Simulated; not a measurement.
## Al(110) / 1 layer Ag(110) / Al(110): resistance against film thickness

Wanted: interface resistance and thickness dependence for Al(110) / 1 layer Ag(110) / Al(110).

Main program and level: unnamed code; plane-wave DFT, PBE, PAW files; ballistic transport by layer matching (Landauer), zero bias; PAW set soft_1.

## 1. The structure

The cell holds 14 atoms: 13 Al and 1 Ag. Cell: a = 2.862 Å, b = 4.048 Å, c = 20.077 Å, α = 90.0°, β = 90.0°, γ = 90.0°. It derives from Al and Ag. Regions: lead, 13 atoms (13 Al); films, 1 atom (1 Ag). The structure is stacked along c, and the current runs across the ab planes.

## 2. With 1 layer

The film is laid into the lead at the lead's in-plane lattice, and the cell closes on the lead's own image. The mesh across the current, 26×18, is finer than the density's, because channels open and close sharply across the zone. Energies from -1 to 1 eV in steps of 0.036 eV cover the slope of the Fermi function at 300 K, so the program can form a conductance.

Input file input.yaml:

```yaml
crystal:
  lattice:
    - [2.862347037, 0.0, 0.0]
    - [0.0, 4.04797, 0.0]
    - [0.0, 0.0, 20.0773624581]
  atoms:
    - { symbol: Al, position: [0.0, 0.0, 0.0356414724] }
    - { symbol: Al, position: [0.5, 0.5, 0.1069244171] }
    - { symbol: Al, position: [0.0, 0.0, 0.1782073618] }
    - { symbol: Al, position: [0.5, 0.5, 0.2494903066] }
    - { symbol: Al, position: [0.0, 0.0, 0.3207732513] }
    - { symbol: Al, position: [0.5, 0.5, 0.392056196] }
    - { symbol: Ag, position: [0.0, 0.0, 0.4643585276] }
    - { symbol: Al, position: [0.5, 0.5, 0.5366608592] }
    - { symbol: Al, position: [0.0, 0.0, 0.607943804] }
    - { symbol: Al, position: [0.5, 0.5, 0.6792267487] }
    - { symbol: Al, position: [0.0, 0.0, 0.7505096934] }
    - { symbol: Al, position: [0.5, 0.5, 0.8217926382] }
    - { symbol: Al, position: [0.0, 0.0, 0.8930755829] }
    - { symbol: Al, position: [0.5, 0.5, 0.9643585276] }
kpoints:
  mp_grid: { grid: [13, 9, 2] }
hamiltonian:
  xc: pbe
  pseudopotentials: { kind: paw, paw: { folder: soft_1 } }
scf:
  occupations: { method: fermi_dirac, width: 0.1 }
output:
  transmission: { leads: [[0, 1]], kmesh: [26, 18], e_range: [-1.0, 1.0], de: 0.036 }
  write_potential: true
  write_density: true
  volumetric_format: npy
  elf: true
```

The run is started by

```console
dft run input.yaml --threads 4 --pin off --max-ram 8192MiB --backend cpu --events-out ev --progress --plain --runs-dir out
```

Numbers of over 12 decimals in the logs are rounded to 6 here.

The program printed:

```text
Engine: dft, aarch64-unknown-linux-gnu
Pseudopotentials: kind: paw
Pseudopotential: Al, paw, valence charge 3, recommended cutoff 420 eV (normal), soft_1/Al.paw
Pseudopotential: Ag, paw, valence charge 19, recommended cutoff 420 eV (normal), soft_1/Ag.paw
Functional definition: PBE
  parameter kappa = 0.804
  parameter beta = 0.066725
  exchange = pbe_x(kappa = kappa, mu = beta*pi^2/3)
  correlation = pbe_c(beta = beta)
Crystal: 14 atoms, lattice volume = 232.630 Å³
Basis set: ecut = 420 eV, 4579 PW (Γ)
Bands: 43, of which v1, the nominal top of the filled ones, is band 29 counted from 1 (28 counted from 0)
Symmetry: 8 space group operations
Space group: Pmmm (ITA 47), of the structure as read, at distance tolerance 6.2e-5 Å
k-points: 70 of 234
Non-local potential: Al, projectors of the file, l = 0: 2, l = 1: 2, l = 2: 1
Non-local potential: Ag, projectors of the file, l = 0: 3, l = 1: 2, l = 2: 2, l = 3: 1
PAW form: soft (Blöchl's): semilocal exchange-correlation on the pseudo side does not see the compensation charge
PAW one-centre angular grid: Al, 110 points (default); XC on 64 Gauss nodes
PAW one-centre angular grid: Ag, 590 points (default); XC on 64 Gauss nodes
Initial density: superposition of atomic densities (chi_scale 0.1, normalization cell, long waves of neutral atoms (reshape's long-wave potential 2.17 eV rms, cloud 2.66 Å wide))
Initial wavefunctions: pseudopotential atomic-orbital guess
Functional: x = pbe(κ = 0.804, μ = 0.219515), c = pbe(β = 0.066725)
SCF iter   1: F=—  HF=-14584.218074 eV  |F-HF|=—  |Δ(HF+E_count)|=         —  Δρ=1.12e-1  dr2=1.22e2  ethr=3.10e-3  ⟨swp⟩=7.3  Hψ=13921  notcnv=0  defer=8
preconditioner: auto → Kerker (q_TF=auto, 2.164 Å⁻¹)  [metal: Δε(μ)=0.017 eV  Ē_g=6.490 eV  σ=0.100 eV  W_gap=0.04  n_scr=30 (ndim 8)  ℏωp=17.2 eV  f_vac=0.000  D(μ)=6.05/eV (n_scr^D=30)]
SCF iter   2: F=—  HF=-14581.136470 eV  |F-HF|=—  |Δ(HF+E_count)|=    3.08e0  Δρ=6.04e-2  dr2=5.04e1  ethr=3.10e-3  ⟨swp⟩=2.4  Hψ=6494  notcnv=0  defer=77
SCF iter   3: F=—  HF=-14578.948796 eV  |F-HF|=—  |Δ(HF+E_count)|=    2.19e0  Δρ=2.61e-2  dr2=1.05e1  ethr=3.10e-3  ⟨swp⟩=3.2  Hψ=5855  notcnv=0  defer=108
SCF iter   4: F=—  HF=-14578.370619 eV  |F-HF|=—  |Δ(HF+E_count)|=   5.78e-1  Δρ=1.09e-2  dr2=1.48e0  ethr=3.10e-3  ⟨swp⟩=2.8  Hψ=4750  notcnv=0  defer=113
SCF iter   5: F=—  HF=-14578.205483 eV  |F-HF|=—  |Δ(HF+E_count)|=   1.65e-1  Δρ=2.48e-3  dr2=4.46e-2  ethr=2.56e-3  ⟨swp⟩=2.9  Hψ=5370  notcnv=0  defer=122
SCF iter   6: F=—  HF=-14578.201651 eV  |F-HF|=—  |Δ(HF+E_count)|=   3.83e-3  Δρ=1.09e-3  dr2=1.06e-2  ethr=7.69e-5  ⟨swp⟩=1.2  Hψ=3534  notcnv=0  defer=126
SCF iter   7: F=—  HF=-14578.200530 eV  |F-HF|=—  |Δ(HF+E_count)|=   1.12e-3  Δρ=3.68e-4  dr2=6.56e-4  ethr=1.83e-5  ⟨swp⟩=1.0  Hψ=2882  notcnv=0  defer=126
SCF iter   8: F=—  HF=-14578.200439 eV  |F-HF|=—  |Δ(HF+E_count)|=   9.12e-5  Δρ=9.27e-5  dr2=8.39e-5  ethr=1.13e-6  ⟨swp⟩=2.1  Hψ=3532  notcnv=0  defer=126
SCF iter   9: F=—  HF=-14578.200443 eV  |F-HF|=—  |Δ(HF+E_count)|=   4.17e-6  Δρ=4.77e-6  dr2=2.62e-7  ethr=1.45e-7  ⟨swp⟩=2.2  Hψ=3979  notcnv=0  defer=126
SCF iter  10: F=-14578.200443 eV  HF=-14578.200443 eV  |F-HF|=1.54e-9  |Δ(HF+E_count)|=   4.73e-9  Δρ=8.66e-7  dr2=3.26e-9  ethr=1.72e-10  ⟨swp⟩=10.1  Hψ=11720  notcnv=0
SCF 1 converged in 10 iterations: F = -14578.200443 eV  dr2 = 3.26e-9
  greatest PAW one-centre occupation: 1.002 electrons in one spin orbital (limit 2), on the Ag atom at site 6 (counted from 0), in its partial waves of l = 0
transmission: 364 of 3640 steps passed
transmission: 728 of 3640 steps passed
[...]
transmission: 3640 of 3640 steps passed
SCF converged after 10 iterations
Free energy (F): -14578.200443 eV
Harris-Foulkes:  -14578.200443 eV  (|F-HF|=1.54e-9)
Internal energy: -14578.022449 eV  (E = F + TS)
E sigma→0 (E₀):  -14578.111446 eV
Entropy (-TS):   -0.177994 eV (-12.714 meV/atom)
Fermi energy:    8.666124 eV
--- Per-component energies (eV) ---
  E_band       = -253.727493
  E_kinetic    = 757.945203
  E_local      = -8414.088815  (includes V_loc(G=0)·N_el)
  E_nonlocal   = 160.317094
  E_hartree    = 4182.701118
  E_xc         = -648.835026
  E_vxc        = -580.417861  (∫ρ·V_xc dr)
  E_paw        = -10055.940938  (= ΣΔE_a)
  E_vpaw       = -542.888474  (= ΣTr[D̂ρ^β])
  E_aug_tail   = 0.000354  (compensation charges beyond the density's cutoff)
  E_ewald      = -560.121438
  E_smearing   = -0.177994  (= −TS)
  E_closure    = -0.000000  (closes the sum)
  Σ components = -14578.200443   (vs F -14578.200443, Δ=0.00e0)
--- Band table (eV; the first three rows and the last of 70) ---
  k-point 0: bands = [... 25 lower, 7.4319, 7.5117, 8.0034, 8.5507, 9.1661, 9.2316, 9.3924, 10.1935, ... 10 higher]
  k-point 1: bands = [... 25 lower, 7.8627, 8.1498, 8.2989, 8.4863, 8.5979, 8.8372, 9.3965, 10.2965, ... 10 higher]
  k-point 2: bands = [... 25 lower, 7.9261, 8.1310, 8.6084, 8.8879, 9.3454, 9.9476, 10.3477, 10.4123, ... 10 higher]
  k-point 69: bands = [... 25 lower, 6.2235, 6.4385, 6.6348, 6.7209, 6.8026, 7.3985, 7.5258, 7.6554, ... 10 higher]
--- Transmission ---
  basis      : 101 plane waves across, 26 finite elements along
  points     : 140, standing for a mesh of 26 x 18
  filling    : by the input's occupations and mesh, since the crystals that have channels conduct as metals do. If one of these is a semiconductor, that mesh has misplaced its level
  energies   : 56 from -1.000000 to 0.980000 eV about the Fermi level, 0.036000 eV apart; the leads are filled to 0.000000 eV, and channels, transmission and decay are at 0.008000 eV
  crystal 0  : Al2, at the sites [0, 1], period 2.8623 Å, over 18.61 Å; its Hamiltonian steps by up to 8.0 meV
    offset         : up to 0.0000 Å between an atom of the period and one for which it stands
    filled         : 1.4 meV under the level at which it is neutral
    channels       : 2.168803e0 a spin
    conductance    : 1.4554e15 S/m² at 300 K; may be off by some 0.0 % by where its bands' edges are placed, 7.0 % from the k-mesh, 0.0 % from the distance to neutral
    slowest decay  : 0.0123 /Å at (0.5000, 0.3333)
  junction   : crystal 0 to crystal 0, 0.00 to 17.22 Å
    transmission   : 1.403227e0 a spin
    conductance    : 9.3503e14 S/m² at 300 K (9.4344e14 on every other point, 9.3513e14 on every other energy)
    error estimate : 0.0 % from the energy spacing and 0.1 % from band edges of the leads and from resonances (wavevectors taken as independent; lower de), 4.6 % from the k-mesh, 1.3 % from the steps of its leads' Hamiltonians or their offsets (lay more layers), 0.0 % from the distance to neutral
    resistance     : 3.8246e-4 Ω µm² beyond half of each lead's own
```

It took 6.6 min on 4 threads of Arm Neoverse V1, shared host; peak memory 0.89 GiB.

The column dr2 measures how far the density is from self-consistency, as an energy; F and HF (Harris–Foulkes) agree once it is small.

Numbers from this step:

* free energy: -14578.2004 eV
* energy at zero smearing: -14578.1114 eV
* Fermi energy: 8.666 eV
* cell area: 11.59 Å²
* step of the lead's potential: 8 meV
* ballistic conductance of the lead: 1.46e15 S/m²
* estimated errors of the lead's conductance: 0, 7, 0 % (band edges, k-mesh, distance from neutral)
* lead conductance per cell: 2.176 G₀
* conductance of the junction: 9.35e14 S/m²
* junction conductance per cell: 1.398 G₀
* estimated errors of the junction's conductance: 0, 0.1, 4.6, 1.3, 0 % (energy step, band edges, k-mesh, leads' steps, distance from neutral)
* area resistance that the stack adds (contact term taken off, spin by spin): 0.3825 fΩ m²

Per spin. The transmission, zone mean by energy, zero at the Fermi level:

energy (eV), transmission, zone mean and a bar from the least value:
```
   -1.000       1.27 #
   -0.928       1.26 
   -0.856       1.27 #
   -0.784       1.28 #
   -0.712       1.28 #
   -0.676       1.28 ##
   -0.604       1.30 ####
   -0.532       1.32 ######
   -0.460       1.32 ######
   -0.388       1.32 #####
   -0.316       1.32 #####
   -0.244       1.33 ######
   -0.172       1.34 #######
   -0.100       1.36 #########
   -0.028       1.40 ############
    0.008       1.40 #############
    0.080       1.40 #############
    0.152       1.44 ################
    0.224       1.47 ###################
    0.296       1.49 #####################
    0.368       1.49 #####################
    0.440       1.51 #######################
    0.512       1.49 #####################
    0.584       1.52 #######################
    0.656       1.53 ########################
    0.692       1.54 #########################
    0.764       1.57 ############################
    0.836       1.59 #############################
    0.908       1.59 ##############################
    0.980       1.60 ##############################
```

Per spin. Open channels, zone mean, lead against energy, zero at the Fermi level:

```csv
energy (eV),"open channels, zone mean, lead"
-1.000,2.08
-0.964,2.05
-0.892,2.12
-0.856,2.12
-0.784,2.08
-0.748,2.10
-0.676,2.11
-0.640,2.09
-0.568,2.08
-0.532,2.07
-0.460,2.06
-0.424,2.05
-0.352,2.05
-0.316,2.07
-0.244,2.04
-0.208,2.04
-0.136,2.01
-0.100,2.07
-0.028,2.21
0.008,2.17
0.080,2.19
0.116,2.25
0.188,2.28
0.224,2.39
0.296,2.37
0.332,2.37
0.404,2.35
0.440,2.33
0.512,2.32
0.548,2.31
0.620,2.28
0.656,2.37
0.728,2.40
0.764,2.40
0.836,2.43
0.872,2.46
0.944,2.46
0.980,2.46
```

Transmission over k1 and k2. At 0.0080 eV from the Fermi level.

Values, 12 rows by 16 columns, each cell a mean:
```
0.31 0.52 0.95 1.26 1.87 1.84 1.79 1.76 1.75 1.77 1.81 1.86 1.79 1.00 0.81 0.48
0.66 1.64 1.19 0.71 1.71 1.88 1.83 1.80 1.79 1.81 1.85 1.90 1.39 0.67 1.41 1.70
1.17 1.60 1.54 0.96 1.48 1.93 1.90 1.87 1.87 1.88 1.91 1.85 1.18 1.13 1.68 1.27
1.27 1.24 1.53 0.95 0.97 1.90 1.92 1.91 1.91 1.92 1.92 1.60 0.86 1.20 1.47 1.14
1.19 1.15 1.11 0.91 0.68 1.60 1.62 1.88 1.90 1.82 1.51 1.37 0.58 1.15 1.07 1.19
1.13 1.15 1.16 0.89 0.78 1.51 1.56 1.83 1.86 1.77 1.44 1.37 0.59 1.12 1.17 1.14
1.17 1.16 1.09 0.87 0.66 1.43 1.37 1.83 1.86 1.72 1.19 1.33 0.55 1.08 1.11 1.17
1.30 1.11 1.38 0.96 0.81 1.84 1.90 1.92 1.92 1.92 1.89 1.50 0.72 1.23 1.26 1.17
1.16 1.55 1.57 0.94 1.33 1.93 1.91 1.89 1.88 1.89 1.92 1.78 1.10 1.14 1.67 1.20
0.86 1.76 1.36 0.62 1.63 1.90 1.86 1.83 1.82 1.84 1.87 1.91 1.23 0.71 1.62 1.67
0.45 0.91 0.98 1.25 1.86 1.85 1.80 1.77 1.76 1.77 1.81 1.87 1.77 1.00 0.94 0.95
0.06 0.04 0.31 1.54 1.87 1.82 1.78 1.74 1.73 1.75 1.79 1.85 1.85 0.97 0.23 0.00
```
Columns: k1 (b1) from -0.5 to 0.462; rows upwards: k2 (b2) from -0.5 to 0.444.

Open channels over k1 and k2. At 0.0080 eV from the Fermi level.

Ten even steps from '0' (0.00) to '9' (4.00):
```
50055575555555555555755500
09955275555555555555725599
09992225555555555555222999
95977227555555555557227795
95977227555555555557227795
99277722555555555552277729
57727722555777775552277277
55772725722777772275272775
55577755777777777775577755
55772725722777772275272775
57727722555777775552277277
99277722555555555552277729
95977227555555555557227795
95977227555555555557227795
09992225555555555555222999
09955275555555555555725599
50055575555555555555755500
00000955555555555555590000
```
Columns: k1 (b1) from -0.5 to 0.462; rows upwards: k2 (b2) from -0.5 to 0.444.

Electrostatic potential energy in the ca plane at fractional y = 0.000, with atoms of Al and Ag within 0.2 Å of it. With pseudopotentials it is smooth inside the atoms' cores, unlike the true potential.

Ten even steps from '0' (-17 eV) to '9' (19 eV), each cell a mean:
```
85256525852565258535650020056525843565268436
32467642324676423246762000367642324676323246
45677765456777654567776434677765456777654567
66777776667777766677777667777776667777766677
56677776567777765677777656777766567777665677
33567753335776533357774112577653335776533357
53357633533676335336751000167533533665245336
97356526972565279625640151056527962565289525
```
Columns run along c (16.0 Å, from fractional 0.03 to 0.83 of the cell; values clipped at the 3rd and 97th percentile), rows up along a (2.9 Å). Atoms in or near the plane, at fractional coordinates: Al at (0.04, 0.00), Al at (0.18, 0.00), Al at (0.32, 0.00), Ag at (0.46, 0.00), Al at (0.61, 0.00), Al at (0.75, 0.00).

Valence density in the ca plane at fractional y = 0.000, with atoms of Al and Ag within 0.2 Å of it. It is the smooth field of the valence electrons, not physical close to the nuclei.

Ten steps, logarithmic in the rise over the least value, from '0' (0 e/Å³) to '9' (20 e/Å³), each cell a mean:
```
00011110001111000001125898521100001111000011
00110010001000100010013665310010001001100010
11000001110000011100001232100001110000111100
11000001110000011100000111000001110000011100
11000001110000011100001121100001110000011100
11100011111000111100012454210011111000111110
00111110001111100011125787411100001111100011
00011100000111000001126998521100001111000011
```
Columns run along c (16.0 Å, from fractional 0.03 to 0.83 of the cell), rows up along a (2.9 Å). Atoms in or near the plane, at fractional coordinates: Al at (0.04, 0.00), Al at (0.18, 0.00), Al at (0.32, 0.00), Ag at (0.46, 0.00), Al at (0.61, 0.00), Al at (0.75, 0.00).

ELF in the ca plane at fractional y = 0.000, with atoms of Al and Ag within 0.2 Å of it. It is the smooth field of the valence electrons, not physical close to the nuclei.

Ten even steps from '0' (0.06) to '9' (0.80), each cell a mean:
```
00366740004766401045324786423630104767300057
23555553235555532354213454213453235555532355
76543356765333577643211222112356765334567653
76432246764222477642111111111246764223567642
76532346765323577642111111111246764323577642
55544455555444555553212343212455555444555554
01466641014666410145324665323541015666400156
50377730503777306046325797423630504777204047
```
Columns run along c (16.0 Å, from fractional 0.03 to 0.83 of the cell), rows up along a (2.9 Å). Atoms in or near the plane, at fractional coordinates: Al at (0.04, 0.00), Al at (0.18, 0.00), Al at (0.32, 0.00), Ag at (0.46, 0.00), Al at (0.61, 0.00), Al at (0.75, 0.00).

The lead's potential steps by 8 meV from period to period, small in itself. The program estimates the junction's conductance to 4.6 % from the k-mesh, 0 % from the leads' distance from neutral and 1.3 % from their steps.

By hand: 1/G − 1/G_lead = 1/0.9350 − 1/1.455 = 0.382 fΩ m² with G in 10¹⁵ S/m².

## 3. With 3 layers, film layers 3

The stack now holds 3 film layers; the k-mesh follows the cell, and the energies span -0.27 to 0.27 eV.

System of this step: Al(110) / 3 layers Ag(110) / Al(110). The cell holds 16 atoms: 13 Al and 3 Ag. Cell: a = 2.862 Å, b = 4.048 Å, c = 23.022 Å, α = 90.0°, β = 90.0°, γ = 90.0°. It derives from Al and Ag. Regions: lead, 13 atoms (13 Al); films, 3 atoms (3 Ag). The structure is stacked along c, and the current runs across the ab planes.

Input file input.yaml:

```yaml
crystal:
  lattice:
    - [2.862347037, 0.0, 0.0]
    - [0.0, 4.04797, 0.0]
    - [0.0, 0.0, 23.0215758927]
  atoms:
    - { symbol: Al, position: [0.0, 0.0, 0.0310833091] }
    - { symbol: Al, position: [0.5, 0.5, 0.0932499273] }
    - { symbol: Al, position: [0.0, 0.0, 0.1554165455] }
    - { symbol: Al, position: [0.5, 0.5, 0.2175831636] }
    - { symbol: Al, position: [0.0, 0.0, 0.2797497818] }
    - { symbol: Al, position: [0.5, 0.5, 0.3419164] }
    - { symbol: Ag, position: [0.0, 0.0, 0.4049720364] }
    - { symbol: Ag, position: [0.5, 0.5, 0.4689166909] }
    - { symbol: Ag, position: [0.0, 0.0, 0.5328613454] }
    - { symbol: Al, position: [0.5, 0.5, 0.5959169818] }
    - { symbol: Al, position: [0.0, 0.0, 0.6580836] }
    - { symbol: Al, position: [0.5, 0.5, 0.7202502182] }
    - { symbol: Al, position: [0.0, 0.0, 0.7824168364] }
    - { symbol: Al, position: [0.5, 0.5, 0.8445834545] }
    - { symbol: Al, position: [0.0, 0.0, 0.9067500727] }
    - { symbol: Al, position: [0.5, 0.5, 0.9689166909] }
kpoints:
  mp_grid: { grid: [13, 9, 2] }
hamiltonian:
  xc: pbe
  pseudopotentials: { kind: paw, paw: { folder: soft_1 } }
scf:
  occupations: { method: fermi_dirac, width: 0.1 }
output:
  transmission:
    leads: [[0, 1]]
    kmesh: [26, 18]
    e_range: [-0.27, 0.27]
    de: 0.036
  write_potential: true
  write_density: true
  volumetric_format: npy
```

The program printed:

```text
[...]
Crystal: 16 atoms, lattice volume = 266.744 Å³
Basis set: ecut = 420 eV, 5225 PW (Γ)
Bands: 64, of which v1, the nominal top of the filled ones, is band 48 counted from 1 (47 counted from 0)
Symmetry: 8 space group operations
[...]
k-points: 70 of 234
[...]
--- Transmission ---
  basis      : 101 plane waves across, 29 finite elements along
  points     : 140, standing for a mesh of 26 x 18
[...]
filled         : 7.2 meV under the level at which it is neutral
    channels       : 2.168803e0 a spin
[...]
slowest decay  : 0.0136 /Å at (0.5000, 0.3333)
  junction   : crystal 0 to crystal 0, -0.00 to 20.16 Å
    transmission   : 9.221702e-1 a spin
[...]
resistance     : 9.2923e-4 Ω µm² beyond half of each lead's own
[key lines of the parts left out:]
SCF converged after 12 iterations
Free energy (F): -29759.569742 eV
Fermi energy:    9.766359 eV
```

The job ended after 3.5 min (4 threads; peak memory 1.2 GiB; 13 min of CPU time).

Numbers from this step:

* free energy: -29759.5697 eV
* energy at zero smearing: -29759.4634 eV
* Fermi energy: 9.766 eV
* step of the lead's potential: 11.7 meV
* ballistic conductance of the lead: 1.45e15 S/m²
* lead conductance per cell: 2.175 G₀
* conductance of the junction: 6.18e14 S/m²
* junction conductance per cell: 0.9249 G₀
* estimated errors of the junction's conductance: 0, 1.4, 7.6, 3.2, 0.2 % (energy step, band edges, k-mesh, leads' steps, distance from neutral)
* area resistance that the stack adds (contact term taken off, spin by spin): 0.9292 fΩ m²

Per spin. The transmission, zone mean by energy, zero at the Fermi level:

```
energy (eV)  transmission, zone mean
     -0.270                    0.907
     -0.234                    0.900
     -0.198                    0.892
     -0.162                    0.880
     -0.126                    0.888
     -0.090                    0.903
     -0.054                    0.920
     -0.018                    0.916
      0.018                    0.922
      0.054                    0.948
      0.090                    0.952
      0.126                    0.975
      0.162                    0.962
      0.198                    0.974
      0.234                     1.00
      0.270                     1.00
```

The conductance of the junction is 6.2e14 S/m², 34 % under the 9.4e14 S/m² of the last finished run.

(Continued in part 2 of 3.)

[Logs are printed without paths, hosts, clocks, repeated set-up lines and the standing remarks that a program may print on its own settings, such as how far it seeks lower states.]

[Hosts, paths, dates, database ids (printed as entryN), source tags and the programs' standing remarks are cut or masked in the printed files.]
